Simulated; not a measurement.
# Si_i (4-fold void) (+1) in a 54-atom cell of SiC (F-43m)

Aim: the structure, spin and electronic states of Si_i (4-fold void) in SiC (F-43m) with charge +1. The model is a cell of 54 host atoms with 1 Si put in.

Program: an electronic-structure code. Level of theory: plane-wave PAW DFT, r2SCAN and PBEsol; relaxation and single points of a defect supercell at fixed charge in a uniform background. Results are calculated unless marked as measured.

### 1. Set-up

The cell holds 55 atoms: 28 Si and 27 C. Cell: a = 9.242 Å, b = 9.242 Å, c = 9.242 Å, α = 60.0°, β = 60.0°, γ = 60.0°. It derives from SiC (space group F-43m). Nearest the centre at fractional (0.250, 0.917, 0.250): Si55 at 0.00 Å, Si21 at 1.89 Å, Si3 at 1.89 Å, Si19 at 1.89 Å, Si33 at 1.89 Å, C4 at 2.18 Å, C20 at 2.18 Å, C2 at 2.18 Å. The cell carries charge +1.

As a file:

```xyz
55
Lattice="0.0000 6.5349 6.5349 6.5349 0.0000 6.5349 6.5349 6.5349 0.0000" Properties=species:S:1:pos:R:3 pbc="T T T"
Si    0.0000    0.0000    0.0000
C     1.0891    1.0891    1.0891
Si    2.1783    2.1783    0.0000
C     3.2674    3.2674    1.0891
Si    4.3566    4.3566    0.0000
C     5.4457    5.4457    1.0891
Si    2.1783    0.0000    2.1783
C     3.2674    1.0891    3.2674
Si    4.3566    2.1783    2.1783
C     5.4457    3.2674    3.2674
Si    6.5349    4.3566    2.1783
C     7.6240    5.4457    3.2674
Si    4.3566    0.0000    4.3566
C     5.4457    1.0891    5.4457
Si    6.5349    2.1783    4.3566
C     7.6240    3.2674    5.4457
Si    8.7132    4.3566    4.3566
C     9.8023    5.4457    5.4457
Si    0.0000    2.1783    2.1783
C     1.0891    3.2674    3.2674
Si    2.1783    4.3566    2.1783
C     3.2674    5.4457    3.2674
Si    4.3566    6.5349    2.1783
C     5.4457    7.6240    3.2674
Si    2.1783    2.1783    4.3566
C     3.2674    3.2674    5.4457
Si    4.3566    4.3566    4.3566
C     5.4457    5.4457    5.4457
Si    6.5349    6.5349    4.3566
C     7.6240    7.6240    5.4457
Si    4.3566    2.1783    6.5349
C     5.4457    3.2674    7.6240
Si    6.5349    4.3566    6.5349
C     7.6240    5.4457    7.6240
Si    8.7132    6.5349    6.5349
C     9.8023    7.6240    7.6240
Si    0.0000    4.3566    4.3566
C     1.0891    5.4457    5.4457
Si    2.1783    6.5349    4.3566
C     3.2674    7.6240    5.4457
Si    4.3566    8.7132    4.3566
C     5.4457    9.8023    5.4457
Si    2.1783    4.3566    6.5349
C     3.2674    5.4457    7.6240
Si    4.3566    6.5349    6.5349
C     5.4457    7.6240    7.6240
Si    6.5349    8.7132    6.5349
C     7.6240    9.8023    7.6240
Si    4.3566    4.3566    8.7132
C     5.4457    5.4457    9.8023
Si    6.5349    6.5349    8.7132
C     7.6240    7.6240    9.8023
Si    8.7132    8.7132    8.7132
C     9.8023    9.8023    9.8023
Si    7.6240    3.2674    7.6240
```

The host's dielectric constants go in as inputs: 7.06 for the electrons alone, 10.43 with the ions, computed on the host (DFPT, PBEsol, on the r2SCAN cell), and a cell off the functional's own equilibrium shifts the ionic part.

The cell's shortest repeat is 9.2 Å.

The total moment is held at 1 μB.

### 2. Geometry, r2SCAN

Random displacements of about 0.05 Å break the site symmetry at the start, so that the relaxation can reach a distorted minimum if there is one. Forces are taken on a 2×2×2 shifted mesh. The cell holds 1 electron fewer than the neutral one, with a uniform background that keeps it neutral on the whole. The electron count is odd, so at least one spin is unpaired; this run locks the moment at 1 μB.

Contents of qp1_M1.relax/input.yaml:

```yaml
crystal:
  lattice:
    - [0.0, 2.17829624, 2.17829624]
    - [2.17829624, 0.0, 2.17829624]
    - [2.17829624, 2.17829624, 0.0]
  atoms:
    - { symbol: Si, position: [0.0, 0.0, 0.0] }
    - { symbol: C, position: [0.25, 0.25, 0.25] }
  supercell: [3, 3, 3]
  defects: [{ interstitial: { symbol: Si, position: [0.25, 0.916667, 0.25] } }]
total_charge: 1
basis:
  ecutwfc: 500
  xc_grid: 2
hamiltonian:
  xc: r2scan
  pseudopotentials: { kind: paw, paw: { folder: soft_1 } }
kpoints:
  mp_grid: { grid: [2, 2, 2], shift: [0.5, 0.5, 0.5] }
magnetization:
  spin_polarized: true
  initial_magnetization: 1
  spin_locking: { lock_magnetization: hard }
scf:
  occupations: { method: fixed }
  max_iter: 100
output:
  forces: true
  charged_corrections: { epsilon: 7.06, static_epsilon: 10.43 }
relax:
  f_tol: 0.02
  max_steps: 80
  random_displacement: { amplitude: 0.05, seed: 4354 }
checkpoint:
  write: "../qp1_M1.relax.run"
  compress: false
  write_wavefunctions: true
  write_every: 100000
```

Launch:

```sh
$ dft run input.yaml --threads 4 --pin off --max-ram 7536MiB --backend cpu --events-out ev --progress --plain --runs-dir out
```

Numbers of over 12 decimals in the logs are rounded to 6 here.

The log of the run:

```text
[... repeated set-up lines and file paths are left out, and long positions are rounded to six places ...]
Warning: This run holds its total moment fixed (magnetization.spin_locking.lock_magnetization: hard) and mixes its density by anderson or broyden (scf.mixing.algorithm, typed or taken by auto). [...]
Engine: dft, aarch64-unknown-linux-gnu
Pseudopotentials: kind: paw
Pseudopotential: Si, paw, valence charge 4, recommended cutoff 500 eV (meta_gga), soft_1/Si.paw
Pseudopotential: C, paw, valence charge 4, recommended cutoff 500 eV (meta_gga), soft_1/C.paw
Functional definition: r2SCAN
  parameter k0 = 0.174
  parameter k1 = 0.065
  parameter a1 = 4.9479
  exchange = r2scan_x(k0 = k0, k1 = k1, a1 = a1)
  correlation = r2scan_c
Crystal: 55 atoms, lattice volume = 558.142 Å³
Basis set: ecut = 500 eV, 14163 PW (Γ), exchange–correlation on 144×144×144 points (8 copies of the dense FFT grid, shifted against one another)
Bands: 165, of which v1, the nominal top of the filled ones, is band 110 counted from 1 (109 counted from 0)
Symmetry: 1 space group operations
k-points: 4 of 8 (time reversal used)
Non-local potential: Si, projectors of the file, l = 0: 2, l = 1: 2, l = 2: 1
Non-local potential: C, projectors of the file, l = 0: 2, l = 1: 2, l = 2: 1
PAW form: soft (Blöchl's): semilocal exchange-correlation on the pseudo side does not see the compensation charge
PAW frozen core: Si, regenerated for the run's functional (the file was generated under x = pbe(κ = 0.804, μ = 0.219515), c = pbe(β = 0.066725))
PAW frozen core: C, regenerated for the run's functional (the file was generated under x = pbe(κ = 0.804, μ = 0.219515), c = pbe(β = 0.066725))
PAW one-centre angular grid: Si, 302 points (default); XC on 160 Gauss nodes
PAW one-centre angular grid: C, 302 points (default); XC on 219 of its mesh's 2255 points in the sphere
Initial density: superposition of atomic densities (chi_scale 0.1, normalization cell)
Starting moments: Σ|m| = 1 μB on 55 of 55 sites
Initial wavefunctions: pseudopotential atomic-orbital guess
Functional: x = r2scan, c = r2scan; τ floored in thin density (d = 2e-4 eV/Å³)
SCF iter   1: F=—  HF=-24734.069082 eV  |F-HF|=—  |Δ(HF+E_count)|=         —  Δρ=7.24e-2 (↑7.24e-2 ↓7.23e-2)  dr2=1.45e2  dr2_τ=3.75e0  dr2_m=6.92e-2  M=1.000 μB ∫|m|=1.000 μB  β_m=1.20  ethr=3.10e-3  ⟨swp⟩=5.5  Hψ=4674  notcnv=0  defer=422
preconditioner: auto → Resta (q_TF=auto, 2.334 Å⁻¹)  ε∞=3.9  [insulator: Δε(μ)=0.080 eV  Ē_g=13.644 eV  n_scr=112 (ndim 8)  ℏωp=23.3 eV  f_vac=0.000  ε∞_Penn≈3.9]
spin=Collinear: Resta preconditioning applied to the charge; magnetization (m = ρ↑ − ρ↓) channel mixes plain (no charge-response kernel on spin).
SCF iter   2: F=—  HF=-24705.641759 eV  |F-HF|=—  |Δ(HF+E_count)|=    2.84e1  Δρ=4.23e-2 (↑4.23e-2 ↓4.23e-2)  dr2=4.82e1  dr2_τ=1.94e-1  dr2_m=3.98e-3  M=1.000 μB ∫|m|=1.169 μB  β_m=1.20  ethr=3.10e-3  ⟨swp⟩=3.0  Hψ=2345  notcnv=0  defer=421  κ⁻¹=1.0e0(r=1)
SCF iter   3: F=—  HF=-24696.384254 eV  |F-HF|=—  |Δ(HF+E_count)|=    9.26e0  Δρ=1.59e-2 (↑1.57e-2 ↓1.59e-2)  dr2=3.86e0  dr2_τ=1.81e-2  dr2_m=1.14e-2  M=1.000 μB ∫|m|=1.312 μB  β_m=1.20  ethr=3.10e-3  ⟨swp⟩=3.0  Hψ=2118  notcnv=0  defer=422  κ⁻¹=6.2e-2(r=2)
SCF iter   4: F=—  HF=-24696.810104 eV  |F-HF|=—  |Δ(HF+E_count)|=   4.26e-1  Δρ=1.05e-2 (↑1.05e-2 ↓1.04e-2)  dr2=1.39e0  dr2_τ=7.46e-3  dr2_m=3.15e-3  M=1.000 μB ∫|m|=1.184 μB  β_m=1.20  ethr=1.76e-3  ⟨swp⟩=3.1  Hψ=2059  notcnv=0  defer=427  κ⁻¹=3.4e-3(r=3)
SCF iter   5: F=—  HF=-24697.015365 eV  |F-HF|=—  |Δ(HF+E_count)|=   2.05e-1  Δρ=1.67e-3 (↑1.31e-3 ↓1.67e-3)  dr2=2.33e-2  dr2_τ=5.30e-4  dr2_m=4.43e-3  M=1.000 μB ∫|m|=1.027 μB  β_m=1.20  ethr=6.36e-4  ⟨swp⟩=3.6  Hψ=1863  notcnv=0  defer=428  κ⁻¹=1.0e-4(r=4)
SCF iter   6: F=—  HF=-24697.037117 eV  |F-HF|=—  |Δ(HF+E_count)|=   2.18e-2  Δρ=7.95e-4 (↑7.95e-4 ↓7.09e-4)  dr2=1.14e-2  dr2_τ=6.96e-5  dr2_m=4.58e-4  M=1.000 μB ∫|m|=1.038 μB  β_m=1.20  ethr=1.06e-5  ⟨swp⟩=4.4  Hψ=2256  notcnv=0  defer=428  κ⁻¹=5.4e-5(r=5)
SCF iter   7: F=—  HF=-24697.038585 eV  |F-HF|=—  |Δ(HF+E_count)|=   1.47e-3  Δρ=5.97e-4 (↑5.97e-4 ↓5.38e-4)  dr2=6.09e-3  dr2_τ=2.94e-5  dr2_m=1.17e-4  M=1.000 μB ∫|m|=1.045 μB  β_m=1.20  ethr=5.22e-6  ⟨swp⟩=3.1  Hψ=1845  notcnv=0  defer=428  κ⁻¹=1.2e-5(r=6)
SCF iter   8: F=—  HF=-24697.039380 eV  |F-HF|=—  |Δ(HF+E_count)|=   7.95e-4  Δρ=2.18e-4 (↑2.11e-4 ↓2.18e-4)  dr2=5.43e-4  dr2_τ=4.76e-6  dr2_m=4.70e-5  M=1.000 μB ∫|m|=1.067 μB  β_m=1.20  ethr=2.78e-6  ⟨swp⟩=3.1  Hψ=2185  notcnv=0  defer=428  κ⁻¹=9.1e-7(r=7)
SCF iter   9: F=—  HF=-24697.039641 eV  |F-HF|=—  |Δ(HF+E_count)|=   2.60e-4  Δρ=1.29e-4 (↑1.26e-4 ↓1.29e-4)  dr2=1.95e-4  dr2_τ=1.51e-6  dr2_m=9.50e-6  M=1.000 μB ∫|m|=1.063 μB  β_m=1.20  ethr=2.48e-7  ⟨swp⟩=2.1  Hψ=1900  notcnv=0  defer=428  κ⁻¹=7.8e-7(r=8)
SCF iter  10: F=—  HF=-24697.039780 eV  |F-HF|=—  |Δ(HF+E_count)|=   1.39e-4  Δρ=2.69e-5 (↑2.69e-5 ↓2.61e-5)  dr2=1.06e-5  dr2_τ=7.36e-8  dr2_m=7.58e-7  M=1.000 μB ∫|m|=1.059 μB  β_m=1.20  ethr=8.91e-8  ⟨swp⟩=2.8  Hψ=1904  notcnv=0  defer=428  κ⁻¹=2.4e-7(r=8)
SCF iter  11: F=—  HF=-24697.039783 eV  |F-HF|=—  |Δ(HF+E_count)|=   3.56e-6  Δρ=1.46e-5 (↑1.46e-5 ↓1.32e-5)  dr2=4.00e-6  dr2_τ=1.83e-8  dr2_m=9.14e-8  M=1.000 μB ∫|m|=1.058 μB  β_m=1.20  ethr=4.57e-9  ⟨swp⟩=4.1  Hψ=4009  notcnv=0  κ⁻¹=1.0e-6(r=8)
SCF iter  12: F=—  HF=-24697.039783 eV  |F-HF|=—  |Δ(HF+E_count)|=   4.85e-7  Δρ=6.57e-6 (↑5.81e-6 ↓6.57e-6)  dr2=5.25e-7  dr2_τ=4.28e-9  dr2_m=3.29e-8  M=1.000 μB ∫|m|=1.058 μB  β_m=1.20  ethr=1.82e-9  ⟨swp⟩=4.0  Hψ=3764  notcnv=0  κ⁻¹=3.2e-7(r=8)
SCF iter  13: F=-24697.039783 eV  HF=-24697.039783 eV  |F-HF|=5.74e-8  |Δ(HF+E_count)|=   1.71e-7  Δρ=3.32e-6 (↑3.32e-6 ↓3.32e-6)  dr2=1.60e-7  dr2_τ=1.17e-9  dr2_m=6.54e-9  M=1.000 μB ∫|m|=1.058 μB  ethr=2.40e-10  ⟨swp⟩=3.1  Hψ=3105  notcnv=0
SCF 1 converged in 13 iterations: F = -24697.039783 eV  dr2 = 1.60e-7
  greatest PAW one-centre occupation: 0.879 electrons in one spin orbital (limit 2), on the Si atom at site 54 (counted from 0), in its partial waves of l = 0
relax step   1: F+E_penalty+E_count = -24697.03978304 eV  Δ(F+E_penalty+E_count) = +0.000e0 eV  max|allowed force component| = 9.803e0 eV/Å  Δτ_max = 0.0000 Å  (13 SCF iters, dr2 threshold 1.00e-5 eV, accepted)
[... the SCF cycles and remarks between the steps are left out from here to the last step ...]
relax step   2: F+E_penalty+E_count = -24703.66713900 eV  Δ(F+E_penalty+E_count) = -6.627e0 eV  max|allowed force component| = 3.110e0 eV/Å  Δτ_max = 0.2000 Å  (8 SCF iters, dr2 threshold 1.00e-4 eV, accepted)
[...]
SCF iter   3: F=—  HF=-24706.413306 eV  |F-HF|=—  |Δ(HF+E_count)|=   5.27e-4  Δρ=1.57e-4 (↑1.57e-4 ↓1.56e-4)  dr2=4.98e-4  dr2_τ=1.23e-6  dr2_m=2.68e-7  M=1.000 μB ∫|m|=1.120 μB  β_m=1.20  ethr=1.27e-6  ⟨swp⟩=2.2  Hψ=1545  notcnv=0  defer=428  κ⁻¹=2.6e-1(r=2)
SCF iter   4: F=—  HF=-24706.413254 eV  |F-HF|=—  |Δ(HF+E_count)|=   5.17e-5  Δρ=5.84e-5 (↑5.65e-5 ↓5.84e-5)  dr2=7.02e-5  dr2_τ=2.36e-7  dr2_m=7.04e-7  M=1.000 μB ∫|m|=1.120 μB  β_m=1.20  ethr=2.27e-7  ⟨swp⟩=2.1  Hψ=1651  notcnv=0  defer=424  κ⁻¹=8.5e-3(r=3)
SCF iter   5: F=—  HF=-24706.413050 eV  |F-HF|=—  |Δ(HF+E_count)|=   2.04e-4  Δρ=2.88e-5 (↑2.81e-5 ↓2.88e-5)  dr2=1.84e-5  dr2_τ=5.18e-8  dr2_m=2.95e-8  M=1.000 μB ∫|m|=1.120 μB  β_m=1.20  ethr=3.20e-8  ⟨swp⟩=2.0  Hψ=1773  notcnv=0  defer=406  κ⁻¹=1.4e-3(r=4)
SCF iter   6: F=—  HF=-24706.413053 eV  |F-HF|=—  |Δ(HF+E_count)|=   2.40e-6  Δρ=1.04e-5 (↑1.04e-5 ↓1.01e-5)  dr2=1.80e-6  dr2_τ=1.07e-8  dr2_m=4.38e-8  M=1.000 μB ∫|m|=1.120 μB  β_m=1.20  ethr=8.39e-9  ⟨swp⟩=2.1  Hψ=1666  notcnv=0  defer=406  κ⁻¹=2.4e-4(r=5)
SCF iter   7: F=—  HF=-24706.413053 eV  |F-HF|=—  |Δ(HF+E_count)|=   3.96e-7  Δρ=6.33e-6 (↑6.15e-6 ↓6.33e-6)  dr2=8.62e-7  dr2_τ=2.84e-9  dr2_m=1.47e-8  M=1.000 μB ∫|m|=1.120 μB  β_m=1.20  ethr=8.24e-10  ⟨swp⟩=2.0  Hψ=1584  notcnv=0  defer=406  κ⁻¹=9.6e-5(r=6)
SCF iter   8: F=—  HF=-24706.413053 eV  |F-HF|=—  |Δ(HF+E_count)|=   1.93e-7  Δρ=2.18e-6 (↑2.18e-6 ↓2.10e-6)  dr2=6.94e-8  dr2_τ=5.21e-10  dr2_m=3.74e-9  M=1.000 μB ∫|m|=1.120 μB  β_m=1.20  ethr=4.57e-11  ⟨swp⟩=3.1  Hψ=4694  notcnv=0  κ⁻¹=1.6e-5(r=7)
SCF iter   9: F=—  HF=-24706.413053 eV  |F-HF|=—  |Δ(HF+E_count)|=   4.11e-8  Δρ=1.28e-6 (↑1.14e-6 ↓1.28e-6)  dr2=2.67e-8  dr2_τ=1.39e-10  dr2_m=1.12e-9  M=1.000 μB ∫|m|=1.120 μB  β_m=1.20  ethr=3.17e-11  ⟨swp⟩=4.0  Hψ=3197  notcnv=0  κ⁻¹=5.9e-6(r=8)
SCF iter  10: F=-24706.413053 eV  HF=-24706.413053 eV  |F-HF|=2.09e-9  |Δ(HF+E_count)|=   1.22e-8  Δρ=5.71e-7 (↑5.71e-7 ↓5.60e-7)  dr2=4.58e-9  dr2_τ=2.98e-11  dr2_m=1.05e-10  M=1.000 μB ∫|m|=1.120 μB  ethr=1.22e-11  ⟨swp⟩=4.0  Hψ=3764  notcnv=0
SCF 14 converged in 10 iterations: F = -24706.413053 eV  dr2 = 4.58e-9
relax step  14: F+E_penalty+E_count = -24706.41305321 eV  Δ(F+E_penalty+E_count) = -2.061e-3 eV  max|allowed force component| = 1.638e-2 eV/Å  Δτ_max = 0.0090 Å  (10 SCF iters, accepted)
NSCF: frozen V_eff on 4 k-points
the band table was solved once a step of the walk had ended and its energy, with any forces and stress, was formed, with the checks that follow a solve (7815 applications of the Hamiltonian). They found nothing against the state; [...]
iter 1 solved again at ethr=2.09e-12 eV; its pass at ethr=3.10e-3 eV (dr2=4.58e-9 eV) is discarded
SCF iter   1: F=—  HF=-24706.413053 eV  |F-HF|=—  |Δ(HF+E_count)|=         —  Δρ=5.71e-7 (↑5.71e-7 ↓5.60e-7)  dr2=4.58e-9  dr2_τ=2.98e-11  dr2_m=1.05e-10  M=1.000 μB ∫|m|=1.120 μB  β_m=1.20  ethr=2.09e-12  ⟨swp⟩=2.2  Hψ=4550  notcnv=0
SCF iter   2: F=-24706.413053 eV  HF=-24706.413053 eV  |F-HF|=1.24e-9  |Δ(HF+E_count)|=   1.47e-9  Δρ=4.18e-7 (↑4.14e-7 ↓4.18e-7)  dr2=2.59e-9  dr2_τ=1.31e-11  dr2_m=1.03e-11  M=1.000 μB ∫|m|=1.120 μB  ethr=2.09e-12  ⟨swp⟩=2.6  Hψ=2233  notcnv=0
SCF 15 converged in 2 iterations: F = -24706.413053 eV  dr2 = 2.59e-9
NSCF: frozen V_eff on 4 k-points
the band table was solved once a step of the walk had ended and its energy, with any forces and stress, was formed, with the checks that follow a solve (4940 applications of the Hamiltonian). They found nothing against the state; [...]
SCF converged after 2 iterations
Stability not checked: this state was not tested for a lower state beside it, because the mixer in use, unlike msr1, does not test its closes by its own steps (another_mixer; see scf.mixing.algorithm and scf.lower_state_search)
Magnetization: 1.0000 μB (110.0000 up, 109.0000 down)
Absolute magnetization: 1.1217 μB (∫|ρ↑−ρ↓|, with the PAW one-centre terms)
Spin contamination: 0.0115 ħ² per cell (⟨S²⟩ above its minimum at these occupations)
Per-site moments (μB) at R_I (Å): [(0.00249945, 0.770312), (0.034116, 0.774777), (0.00662856, 0.764256), [... 52 left out ...]
Free energy (F): -24706.413053 eV
Harris-Foulkes:  -24706.413053 eV  (|F-HF|=1.24e-9)
Internal energy: -24706.413053 eV  (E = F + TS)
E sigma→0 (E₀):  -24706.413053 eV
Fermi energy:    11.140854 (↑ 11.140854, ↓ 10.882042) eV
--- Per-component energies (eV) ---
  E_band       = 749.797947
  E_kinetic    = 3666.954510
  E_local      = -2539.458882  (includes V_loc(G=0)·N_el)
  E_nonlocal   = 1212.046718
  E_hartree    = 873.946517
  E_xc         = -2791.700257
  E_vxc        = -3232.920997  (∫ρ·V_xc dr)
  E_paw        = -17256.617034  (= ΣΔE_a)
  E_vpaw       = -255.147072  (= ΣTr[D̂ρ^β])
  E_aug_tail   = 0.000412  (compensation charges beyond the density's cutoff)
  E_vtau       = 150.430215  (kinetic-family band-sum trace: ∫τ·v_τ [+ j·A + Jᵃ·Aᵃ] dr)
  E_ewald      = -7868.776015
  E_core_change = -2.809022  (= ΣΔE_core)
  E_smearing   = -0.000000  (= −TS)
  E_closure    = -0.000000  (closes the sum)
  E_deformation_potential = 18.528621  (in the stress; not in F)
  Σ components = -24706.413053   (vs F -24706.413053, Δ=0.00e0)
--- Forces (eV/Å), atoms counted from 1 ---
  atom   1  Si    -0.00101868    -0.01048593     0.00511549
  atom   2  C     -0.00006487     0.00079653     0.00110319
  atom   3  Si     0.01281710    -0.00819560     0.00094008
  atom   4  C     -0.00083884    -0.00309135     0.00219419
  [... 11 atoms left out ...]
  atom  16  C     -0.00067645    -0.00005969     0.00084795
  [... 2 atoms left out ...]
  atom  19  Si    -0.00800263    -0.00822563     0.01540077
  atom  20  C      0.00509740     0.00485928    -0.00682296
  atom  21  Si    -0.01044666    -0.01260643     0.00294930
  [... 11 atoms left out ...]
  atom  33  Si    -0.00741488     0.01357918     0.00040540
  atom  34  C     -0.00395209    -0.00037994     0.00238794
  [... 20 atoms left out ...]
  atom  55  Si     0.00738422     0.01078793     0.01195323
  max |Σ_I F_I| component: 3.71e-3 eV/Å
--- Charged-cell corrections in eV (Makov–Payne, q = +1.000 e, ε = 10.430) ---
  F (periodic)     = -24706.413053  (uncorrected; the corrections below are reported, never added to it)
  E_corr1          = +0.242156  (monopole, q²α_M/2εL)
  F Makov-Payne    = -24706.170897  (F + E_corr1; no measured alignment; for a localised charge, not one spread in a band: unchecked)
  no potential alignment in this run, which stands beside a crystal: run the host's input off dft write-host-input, and read the two finished runs by dft place-levels (neither reads a slab, a wire or a sheet, whose cell leaves a vacuum)
--- Band table (eV; the first three rows and the last of 8) ---
  k-point 0 ↑: bands = ["-6.8771", "-5.8091", "-5.1671", "-4.8325", [... 157 left out ...] "18.4658", "18.5639", "18.5794", "18.7262"]
  k-point 1 ↑: bands = ["-6.6861", "-5.9698", "-5.5856", "-5.0868", [... 157 left out ...] "18.3072", "18.3609", "18.4434", "18.4472"]
  [... further k-points left out ...]
--- Relaxed structure (14 steps of the walk, 13 accepted, 0 SCFs on fresh bases) ---
  F+E_penalty+E_count = -24706.41305321 eV   max|allowed force component| = 1.638e-2 eV/Å
  atoms:
    - { symbol: Si, position: [-0.006182, -0.001660, 0.001182] }
    - { symbol: C, position: [0.081337, 0.084306, 0.076476] }
    - { symbol: Si, position: [-0.003968, -0.005721, 0.328469] }
    - { symbol: C, position: [0.083851, 0.080376, 0.413824] }
    [... 11 atoms left out ...]
    - { symbol: C, position: [0.077467, 0.745774, 0.417413] }
    [... 2 atoms left out ...]
    - { symbol: Si, position: [0.333350, 0.001635, -0.023597] }
    - { symbol: C, position: [0.422894, 0.091202, 0.052319] }
    - { symbol: Si, position: [0.297467, -0.034301, 0.479718] }
    [... 11 atoms left out ...]
    - { symbol: Si, position: [0.325979, 0.664355, 0.328454] }
    - { symbol: C, position: [0.412063, 0.752163, 0.413813] }
    [... 20 atoms left out ...]
    - { symbol: Si, position: [0.299349, 0.967747, 0.249482] }
```

It took 11 min on 4 threads of Arm Neoverse V2, shared host; peak memory 3.2 GiB; 44 min of CPU time.

The steps of the relaxation:

```csv
step,energy less that of the first step (eV),largest force component (eV/Å)
1,0.0000,9.8026
2,-6.6274,3.1103
3,-7.7967,0.6689
4,-7.9661,0.7033
5,-8.0898,0.9652
6,-8.5097,1.2392
7,-8.9807,1.2280
8,-9.2129,1.3194
9,-9.3592,0.2342
10,-9.3680,0.1307
11,-9.3709,0.0542
12,-9.3712,0.0819
13,-9.3648,0.2399
14,-9.3733,0.0164
```

Relaxation step 13 was tried and not accepted.

The atoms that moved most (Å, from the sites as typed, ahead of the random displacement, the mean shift of all atoms taken out):

```csv
atom,dx,dy,dz,length
Si21,0.727,0.728,-0.451,1.123
Si55,0.325,0.325,0.664,0.808
C20,-0.156,-0.156,0.100,0.243
Si19,-0.149,-0.149,0.018,0.211
C22,0.105,0.105,0.092,0.175
Si23,0.099,0.099,0.008,0.140
Si3,-0.074,-0.052,-0.056,0.106
Si33,-0.052,-0.074,-0.055,0.106
```

The largest force component ends at 0.0164 eV/Å, within the tolerance of 0.02 eV/Å. The energy fell by 9.37 eV, counted from the randomly displaced start.

Neighbours of Si55 at the end:

```csv
atom,distance (Å)
C20,1.752
C4,1.960
C34,1.960
Si21,2.110
Si19,2.254
Si3,2.428
Si33,2.429
C2,2.666
C32,2.666
```

Among the bonds that opened: Si21–C20 1.89 to 3.24 Å.

Among the atoms that came to bonding distance: Si21–Si5 2.39 Å (from 3.08); Si21–Si23 2.24 Å (from 3.08); Si21–Si35 2.39 Å (from 3.08).

(Continued in part 2 of 2.)

[Logs are printed without paths, hosts, clocks, repeated set-up lines and the standing remarks that a program may print on its own settings, such as how far it seeks lower states.]

[Hosts, paths, dates, database ids (printed as entryN), source tags and the programs' standing remarks are cut or masked in the printed files.]

[A defect's name tells the site on which it was built; relaxed atoms can leave that site.]

[For some hosts the program warned that the k-mesh of the response run may be too coarse for force constants and the static dielectric constant; such warnings are not shown here.]
